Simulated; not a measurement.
# ZrN/WSe2/Mg under bias

Aim: the current through ZrN/WSe2/Mg at finite bias, with the potential solved under that bias. The lower electrode is ZrN rock salt(111), the upper one Mg hcp(0001); the barrier is WSe2 2H layers (two layers in the relaxed core). In the first transport cell, after relaxation, the nearest pair of electrode and barrier is Zr–Se at 2.71 Å, along the normal, at the lower face and Mg–Se at 2.76 Å, along the normal, at the upper one. All share a net of side 3.3 Å, which strains the lower electrode by +1.5 %, the upper one by +3.5 % and the barrier by +0.0 %, against typed lattice constants near PBE's. The first steps treat the bulk electrodes alone.

Method: PBE+D3(BJ) DFT, plane waves, PAW files, in the first sound run; inputs show where later runs differ.

**1. Set-up**

The structure is trigonal, space group R-3m (No. 166). The conventional cell has a = 3.300 Å, b = 3.300 Å, c = 7.886 Å, α = 90.00°, β = 90.00°, γ = 120.00°. Nearest to Zr lie 6 N at 2.31 Å. N has 6 Zr at 2.31 Å nearest. Farther neighbours and most contacts between anions are not listed.

As a file:

```cif
data_structure
_symmetry_space_group_name_H-M 'P 1'
_symmetry_Int_Tables_number 1
_cell_length_a 3.3000
_cell_length_b 3.3000
_cell_length_c 7.8863
_cell_angle_alpha 90.000
_cell_angle_beta 90.000
_cell_angle_gamma 120.000
_cell_volume 74.38
loop_
_atom_site_label
_atom_site_type_symbol
_atom_site_fract_x
_atom_site_fract_y
_atom_site_fract_z
_atom_site_occupancy
Zr1 Zr 0.00000 0.00000 0.00000 1
N2 N 0.33333 0.66667 0.16667 1
Zr3 Zr 0.66667 0.33333 0.33333 1
N4 N 0.00000 0.00000 0.50000 1
Zr5 Zr 0.33333 0.66667 0.66667 1
N6 N 0.66667 0.33333 0.83333 1
```

**2. Layer spacing of the electrode, 6 atoms, electrode ZrN rock salt(111)**

The electrode is held to the junction's net and relaxed along the normal; its spacing is used for the ideal lead layers.

File input.yaml:

```yaml
crystal:
  lattice:
    - [3.3, 0.0, 0.0]
    - [-1.65, 2.8578838325, 0.0]
    - [0.0, 0.0, 7.8863160094]
  atoms:
    - { symbol: Zr, position: [0.0, 0.0, 0.0] }
    - { symbol: "N", position: [0.3333333333, 0.6666666667, 0.1666666667] }
    - { symbol: Zr, position: [0.6666666667, 0.3333333333, 0.3333333333] }
    - { symbol: "N", position: [0.0, 0.0, 0.5] }
    - { symbol: Zr, position: [0.3333333333, 0.6666666667, 0.6666666667] }
    - { symbol: "N", position: [0.6666666667, 0.3333333333, 0.8333333333] }
kpoints:
  mp_grid: { grid: [12, 12, 4] }
scf:
  occupations: { method: fermi_dirac, width: 0.1 }
  max_iter: 150
hamiltonian:
  xc: pbe
  dispersion: d3bj
relax:
  f_tol: 0.01
  max_steps: 40
  cell: { fix: [a, b, angles] }
```

Command:

```
dft run input.yaml --threads 4 --pin off --max-ram 16384MiB --backend cpu --events-out ev --progress --plain --runs-dir out
```

Numbers of over 12 decimals in the logs are rounded to 6 here.

Log:

```text
Engine: dft, aarch64-unknown-linux-gnu
Pseudopotentials: kind: paw
Pseudopotential: Zr, paw, valence charge 12, recommended cutoff 420 eV (normal), Zr.paw
Pseudopotential: N, paw, valence charge 5, recommended cutoff 420 eV (normal), N.paw
Functional definition: PBE
  parameter kappa = 0.804
  parameter beta = 0.066725
  exchange = pbe_x(kappa = kappa, mu = beta*pi^2/3)
  correlation = pbe_c(beta = beta)
Crystal: 6 atoms, lattice volume = 74.376 Å³
Basis set: ecut = 420 eV, 1467 PW (Γ), exchange–correlation on 48×48×108 points (8 copies of the dense FFT grid, shifted against one another)
Bands: 32, of which v1, the nominal top of the filled ones, is band 26 counted from 1 (25 counted from 0)
Symmetry: 36 space group operations
Space group: R-3m (ITA 166), of the structure as read, at distance tolerance 4.2e-5 Å
k-points: 69 of 576
Non-local potential: Zr, projectors of the file, l = 0: 3, l = 1: 2, l = 2: 2, l = 3: 2
Non-local potential: N, projectors of the file, l = 0: 2, l = 1: 2, l = 2: 1
PAW form: soft (Blöchl's): semilocal exchange-correlation on the pseudo side does not see the compensation charge
PAW one-centre angular grid: Zr, 590 points (default); XC on 64 Gauss nodes
PAW one-centre angular grid: N, 110 points (default); XC on 64 Gauss nodes
Initial density: superposition of atomic densities (neutral atoms: chi_scale 0, normalization atom), corrected by the library's trained network
Initial wavefunctions: pseudopotential atomic-orbital guess
Functional: x = pbe(κ = 0.804, μ = 0.219515), c = pbe(β = 0.066725)
SCF iter   1: F=—  HF=-13716.404110 eV  |F-HF|=—  |Δ(HF+E_count)|=         —  Δρ=1.37e-3  dr2=1.65e-3  ethr=1.77e-3  ⟨swp⟩=4.6  Hψ=8392  notcnv=0
preconditioner: auto → Kerker (q_TF=auto, 2.562 Å⁻¹)  [metal: Δε(μ)=0.056 eV  Ē_g=17.307 eV  σ=0.100 eV  W_gap=0.14  n_scr=24 (ndim 8)  ℏωp=28.9 eV  f_vac=0.000  D(μ)=1.89/eV (n_scr^D=4)]
SCF iter   2: F=—  HF=-13716.401918 eV  |F-HF|=—  |Δ(HF+E_count)|=   2.19e-3  Δρ=5.53e-4  dr2=1.86e-4  ethr=3.24e-6  ⟨swp⟩=2.0  Hψ=4499  notcnv=0
SCF iter   3: F=—  HF=-13716.401956 eV  |F-HF|=—  |Δ(HF+E_count)|=   3.84e-5  Δρ=2.62e-4  dr2=4.73e-5  ethr=3.66e-7  ⟨swp⟩=2.3  Hψ=3712  notcnv=0
SCF iter   4: F=—  HF=-13716.401954 eV  |F-HF|=—  |Δ(HF+E_count)|=   1.98e-6  Δρ=4.44e-5  dr2=1.02e-6  ethr=9.28e-8  ⟨swp⟩=2.0  Hψ=3680  notcnv=0
iter 5 did not close the SCF: its close was put off for the readings that it lacked (scf_convergence_deferred on its scf_iter line)
SCF iter   5: F=-13716.401955 eV  HF=-13716.401955 eV  |F-HF|=3.24e-9  |Δ(HF+E_count)|=   2.13e-7  Δρ=6.71e-6  dr2=2.91e-8  ethr=2.00e-9  ⟨swp⟩=2.9  Hψ=4045  notcnv=0
SCF iter   6: F=-13716.401955 eV  HF=-13716.401955 eV  |F-HF|=1.11e-9  |Δ(HF+E_count)|=   3.00e-9  Δρ=2.32e-6  dr2=2.70e-9  ethr=5.70e-11  ⟨swp⟩=2.0  Hψ=6815  notcnv=0
SCF 1 converged in 6 iterations: F = -13716.401955 eV  dr2 = 2.70e-9
  greatest PAW one-centre occupation: 0.995 electrons in one spin orbital (limit 2), on the Zr atom at site 4 (counted from 0), in its partial waves of l = 0
relax step   1: F+E_penalty+E_count = -13716.40195469 eV  Δ(F+E_penalty+E_count) = +0.000e0 eV  max|allowed force component| = 2.962e-27 eV/Å  Δτ_max = 0.0000 Å  P = -10.798 GPa  Ω = 74.376 Å³  fix = [a, b, alpha, beta, gamma]  reactions: a -12.710, b -12.710 GPa  (6 SCF iters, dr2 threshold 1.00e-7 eV, accepted)
Crystal: 6 atoms, lattice volume = 71.525 Å³
Basis set: ecut = 420 eV, 1417 PW (Γ), exchange–correlation on 48×48×108 points (8 copies of the dense FFT grid, shifted against one another)
Initial density: handed on by an earlier stage of this run
Initial wavefunctions: those handed on with the density
iter 1 solved again at ethr=4.43e-5 eV; its pass at ethr=3.10e-3 eV (dr2=2.26e-2 eV) is discarded
SCF iter   1: F=—  HF=-13716.400226 eV  |F-HF|=—  |Δ(HF+E_count)|=         —  Δρ=5.64e-3  dr2=2.30e-2  ethr=4.43e-5  ⟨swp⟩=1.5  Hψ=12057  notcnv=0
preconditioner: auto → Kerker (q_TF=auto, 2.579 Å⁻¹)  [metal: Δε(μ)=0.012 eV  Ē_g=17.444 eV  σ=0.100 eV  W_gap=0.03  n_scr=24 (ndim 8)  ℏωp=29.5 eV  f_vac=0.000  D(μ)=1.78/eV (n_scr^D=4)]
SCF iter   2: F=—  HF=-13716.395097 eV  |F-HF|=—  |Δ(HF+E_count)|=   5.13e-3  Δρ=1.57e-3  dr2=1.35e-3  ethr=4.43e-5  ⟨swp⟩=2.0  Hψ=3084  notcnv=0
SCF iter   3: F=—  HF=-13716.394885 eV  |F-HF|=—  |Δ(HF+E_count)|=   2.12e-4  Δρ=8.96e-4  dr2=4.89e-4  ethr=2.64e-6  ⟨swp⟩=1.0  Hψ=2209  notcnv=0
SCF iter   4: F=—  HF=-13716.394791 eV  |F-HF|=—  |Δ(HF+E_count)|=   9.37e-5  Δρ=1.25e-4  dr2=7.40e-6  ethr=9.59e-7  ⟨swp⟩=3.0  Hψ=4172  notcnv=0
SCF iter   5: F=-13716.394793 eV  HF=-13716.394793 eV  |F-HF|=5.70e-8  |Δ(HF+E_count)|=   1.47e-6  Δρ=1.91e-5  dr2=1.92e-7  ethr=1.18e-9  ⟨swp⟩=4.0  Hψ=7841  notcnv=0
SCF 2 converged in 5 iterations: F = -13716.394793 eV  dr2 = 1.92e-7
  greatest PAW one-centre occupation: 0.996 electrons in one spin orbital (limit 2), on the Zr atom at site 4 (counted from 0), in its partial waves of l = 0
relax step   2: F+E_penalty+E_count = -13716.39479277 eV  Δ(F+E_penalty+E_count) = +7.162e-3 eV  max|allowed force component| = 4.378e-27 eV/Å  Δτ_max = 0.0000 Å  P = -1.579 GPa  Ω = 71.525 Å³  energy of the carried Pulay correction = +6.533e-3 eV  fix = [a, b, alpha, beta, gamma]  (5 SCF iters, dr2 threshold 6.00e-7 eV, rejected (line search))
Crystal: 6 atoms, lattice volume = 73.127 Å³
Basis set: ecut = 420 eV, 1453 PW (Γ), exchange–correlation on 48×48×108 points (8 copies of the dense FFT grid, shifted against one another)
iter 1 solved again at ethr=1.55e-5 eV; its pass at ethr=3.10e-3 eV (dr2=7.91e-3 eV) is discarded
SCF iter   1: F=—  HF=-13716.435459 eV  |F-HF|=—  |Δ(HF+E_count)|=         —  Δρ=3.30e-3  dr2=8.22e-3  ethr=1.55e-5  ⟨swp⟩=1.4  Hψ=11381  notcnv=0
preconditioner: auto → Kerker (q_TF=auto, 2.569 Å⁻¹)  [metal: Δε(μ)=0.035 eV  Ē_g=17.348 eV  σ=0.100 eV  W_gap=0.09  n_scr=24 (ndim 8)  ℏωp=29.1 eV  f_vac=0.000  D(μ)=1.82/eV (n_scr^D=4)]
SCF iter   2: F=—  HF=-13716.433660 eV  |F-HF|=—  |Δ(HF+E_count)|=   1.80e-3  Δρ=9.06e-4  dr2=4.60e-4  ethr=1.55e-5  ⟨swp⟩=2.0  Hψ=3094  notcnv=0
SCF iter   3: F=—  HF=-13716.433589 eV  |F-HF|=—  |Δ(HF+E_count)|=   7.02e-5  Δρ=5.21e-4  dr2=1.72e-4  ethr=9.03e-7  ⟨swp⟩=1.0  Hψ=2208  notcnv=0
SCF iter   4: F=—  HF=-13716.433550 eV  |F-HF|=—  |Δ(HF+E_count)|=   3.99e-5  Δρ=7.16e-5  dr2=2.55e-6  ethr=3.37e-7  ⟨swp⟩=3.0  Hψ=4176  notcnv=0
SCF iter   5: F=—  HF=-13716.433560 eV  |F-HF|=—  |Δ(HF+E_count)|=   1.04e-5  Δρ=1.04e-5  dr2=6.54e-8  ethr=5.00e-9  ⟨swp⟩=2.0  Hψ=3242  notcnv=0
SCF iter   6: F=—  HF=-13716.433560 eV  |F-HF|=—  |Δ(HF+E_count)|=   2.66e-8  Δρ=2.92e-6  dr2=3.82e-9  ethr=1.28e-10  ⟨swp⟩=2.3  Hψ=3962  notcnv=0
SCF iter   7: F=-13716.433560 eV  HF=-13716.433560 eV  |F-HF|=2.55e-11  |Δ(HF+E_count)|=   2.10e-9  Δρ=2.99e-7  dr2=4.03e-11  ethr=1.00e-12  ⟨swp⟩=3.0  Hψ=9037  notcnv=0
SCF 3 converged in 7 iterations: F = -13716.433560 eV  dr2 = 4.03e-11
relax step   3: F+E_penalty+E_count = -13716.43355995 eV  Δ(F+E_penalty+E_count) = -3.161e-2 eV  max|allowed force component| = 4.622e-29 eV/Å  Δτ_max = 0.0000 Å  P = -6.980 GPa  Ω = 73.127 Å³  energy of the carried Pulay correction = +2.831e-3 eV  fix = [a, b, alpha, beta, gamma]  reactions: a -10.309, b -10.309 GPa  (7 SCF iters, accepted)
[...]
relax step   4: F+E_penalty+E_count = -13716.43375822 eV  Δ(F+E_penalty+E_count) = -1.983e-4 eV  max|allowed force component| = 5.904e-27 eV/Å  Δτ_max = 0.0000 Å  P = -6.786 GPa  Ω = 73.066 Å³  energy of the carried Pulay correction = +2.970e-3 eV  fix = [a, b, alpha, beta, gamma]  reactions: a -10.185, b -10.185 GPa  (3 SCF iters, dr2 threshold 2.63e-7 eV, accepted)
[...]
relax step   5: F+E_penalty+E_count = -13716.43113356 eV  Δ(F+E_penalty+E_count) = +2.625e-3 eV  max|allowed force component| = 1.501e-28 eV/Å  Δτ_max = 0.0000 Å  P = -6.841 GPa  Ω = 73.066 Å³  fix = [a, b, alpha, beta, gamma]  reactions: a -10.220, b -10.220 GPa  stress off target by 8.53e-2 GPa on what of the cell is left free  SCF on the basis re-selected at this cell (its energy is not comparable with the rows above)  (5 SCF iters)
[...]
relax step   6: F+E_penalty+E_count = -13716.43117289 eV  Δ(F+E_penalty+E_count) = -3.933e-5 eV  max|allowed force component| = 8.868e-27 eV/Å  Δτ_max = 0.0000 Å  P = -6.793 GPa  Ω = 73.051 Å³  energy of the carried Pulay correction = +3.525e-5 eV  fix = [a, b, alpha, beta, gamma]  reactions: a -10.189, b -10.189 GPa  (3 SCF iters, dr2 threshold 1.82e-8 eV, accepted)
iter 1 solved again at ethr=3.84e-8 eV; its pass at ethr=3.10e-3 eV (dr2=1.96e-5 eV) is discarded
SCF iter   1: F=—  HF=-13716.431111 eV  |F-HF|=—  |Δ(HF+E_count)|=         —  Δρ=5.08e-6  dr2=1.46e-8  ethr=3.84e-8  ⟨swp⟩=3.1  Hψ=15025  notcnv=0
SCF iter   2: F=—  HF=-13716.431122 eV  |F-HF|=—  |Δ(HF+E_count)|=   1.07e-5  Δρ=3.22e-6  dr2=6.68e-9  ethr=2.86e-11  ⟨swp⟩=2.0  Hψ=3774  notcnv=0
SCF iter   3: F=—  HF=-13716.431122 eV  |F-HF|=—  |Δ(HF+E_count)|=   1.20e-9  Δρ=1.18e-6  dr2=9.06e-10  ethr=1.31e-11  ⟨swp⟩=2.4  Hψ=3390  notcnv=0
SCF iter   4: F=-13716.431122 eV  HF=-13716.431122 eV  |F-HF|=2.91e-11  |Δ(HF+E_count)|=  1.53e-10  Δρ=4.48e-7  dr2=4.84e-11  ethr=1.00e-12  ⟨swp⟩=3.0  Hψ=8635  notcnv=0
SCF 7 converged in 4 iterations: F = -13716.431122 eV  dr2 = 4.84e-11
relax step   7: F+E_penalty+E_count = -13716.43112156 eV  Δ(F+E_penalty+E_count) = +5.134e-5 eV  max|allowed force component| = 2.731e-28 eV/Å  Δτ_max = 0.0000 Å  P = -6.794 GPa  Ω = 73.051 Å³  fix = [a, b, alpha, beta, gamma]  reactions: a -10.189, b -10.189 GPa  stress off target by 2.44e-3 GPa on what of the cell is left free  SCF on the basis re-selected at this cell (its energy is not comparable with the rows above)  (4 SCF iters)
basis re-selected at this cell: Δ(F+E_penalty+E_count) = +5.134e-5 eV, ΔP = -0.000 GPa vs the last step (what re-selecting the basis moved, of the pressure what is left beyond the Pulay correction that the steps carried, after the strain that the cell walked since its last selection, with what the two solves' SCF thresholds leave and, on support functions, any second-order correction that the steps lacked; it is no m [...]
SCF converged after 4 iterations
Free energy (F): -13716.431122 eV
Harris-Foulkes:  -13716.431122 eV  (|F-HF|=2.91e-11)
Internal energy: -13716.369811 eV  (E = F + TS)
E sigma→0 (E₀):  -13716.400466 eV
Entropy (-TS):   -0.061311 eV (-10.219 meV/atom)
Fermi energy:    17.478820 eV
--- Per-component energies (eV) ---
  E_band       = -87.713511
  E_kinetic    = 1400.524681
  E_local      = -1886.256328  (includes V_loc(G=0)·N_el)
  E_nonlocal   = 369.450189
  E_hartree    = 567.372282
  E_xc         = -672.212795
  E_vxc        = -811.445378  (∫ρ·V_xc dr)
  E_paw        = -9241.150157  (= ΣΔE_a)
  E_vpaw       = -294.731582  (= ΣTr[D̂ρ^β])
  E_aug_tail   = 0.000341  (compensation charges beyond the density's cutoff)
  E_ewald      = -4251.569150
  E_disp       = -2.528873  (pairwise vdW)
  E_smearing   = -0.061311  (= −TS)
  E_closure    = -0.000000  (closes the sum)
  Σ components = -13716.431122   (vs F -13716.431122, Δ=0.00e0)
--- Forces (eV/Å), atoms counted from 1 ---
  atom   1  Zr     0.00000000    -0.00000000     0.00000000
  atom   2  N      0.00000000     0.00000000     0.00000000
  atom   3  Zr    -0.00000000    -0.00000000    -0.00000000
  atom   4  N      0.00000000    -0.00000000     0.00000000
  atom   5  Zr     0.00000000    -0.00000000     0.00000000
  atom   6  N     -0.00000000     0.00000000    -0.00000000
  max |Σ_I F_I| component: 2.32e-28 eV/Å
--- Stress (GPa, compression-positive) ---
      -10.189153      -0.000000      -0.000000
        0.000000     -10.189153       0.000000
       -0.000000       0.000000      -0.002440
  P = ⅓ Tr σ = -6.7936 GPa (-67.936 kbar)
--- Relaxed structure (5 steps of the walk, 4 accepted, 2 SCFs on fresh bases) ---
  F+E_penalty+E_count = -13716.43112156 eV   max|allowed force component| = 2.731e-28 eV/Å   (the final SCF, on the basis selected at the relaxed cell)
  cell:  # Å, volume = 73.0511 Å³
    - [3.300000, 0, 0]
    - [-1.650000, 2.857884, 0]
    - [0, 0, 7.745838]
  atoms:
    - { symbol: Zr, position: [0, 0, 0] }
    - { symbol: N, position: [0.333333, 0.666667, 0.166667] }
    - { symbol: Zr, position: [0.666667, 0.333333, 0.333333] }
    - { symbol: N, position: [0, 0, 0.500000] }
    - { symbol: Zr, position: [0.333333, 0.666667, 0.666667] }
    - { symbol: N, position: [0.666667, 0.333333, 0.833333] }
```

Run time: 14 s. Hardware: 4 threads of Arm Neoverse V1, shared host; peak memory 0.48 GiB; 53 s of CPU time.

This run has no spin polarisation although its electron count is odd.

Step by step:

```
step  energy less that of the first step (eV)  largest force component (eV/Å)  pressure (GPa)  volume (Å³)
   1                                   0.0000                          0.0000          -10.80        74.38
   2                                   0.0072                          0.0000           -1.58        71.52
   3                                  -0.0316                          0.0000           -6.98        73.13
   4                                  -0.0318                          0.0000           -6.79        73.07
  5*                                  -0.0292                          0.0000           -6.84        73.07
   6                                  -0.0292                          0.0000           -6.79        73.05
  7*                                  -0.0292                          0.0000           -6.79        73.05
```

Relaxation steps marked * repeat the geometry before them on a plane-wave basis chosen anew for their cell, so energy and pressure can jump there. Relaxation step 2 was tried and not accepted.

The run keeps the 36 symmetry operations that it works with, so distortions that break them were not tested.

```
conventional cell, symmetrised  before  after  change
                         a (Å)   3.300  3.300  +0.0 %
                         b (Å)   3.300  3.300  +0.0 %
                         c (Å)   7.886  7.746  -1.8 %
              volume (Å³/atom)   12.40  12.18  -1.8 %
```

Final coordinates:

```xyz
6
Lattice="3.3000 0.0000 0.0000 -1.6500 2.8579 0.0000 0.0000 0.0000 7.7458" Properties=species:S:1:pos:R:3 pbc="T T T"
Zr    0.0000    0.0000    0.0000
N     0.0000    1.9053    1.2910
Zr    1.6500    0.9526    2.5819
N     0.0000    0.0000    3.8729
Zr    0.0000    1.9053    5.1639
N     1.6500    0.9526    6.4549
```

This step gave:

```yaml
free_energy: -13716.4311 eV
fermi_energy: 17.48 eV
pressure: -6.794 GPa
```

[end of part 1 of 5]

[Logs are printed without paths, hosts, clocks, repeated set-up lines and the standing remarks that a program may print on its own settings, such as how far it seeks lower states.]

[Hosts, paths, dates, database ids (printed as entryN), source tags and the programs' standing remarks are cut or masked in the printed files.]
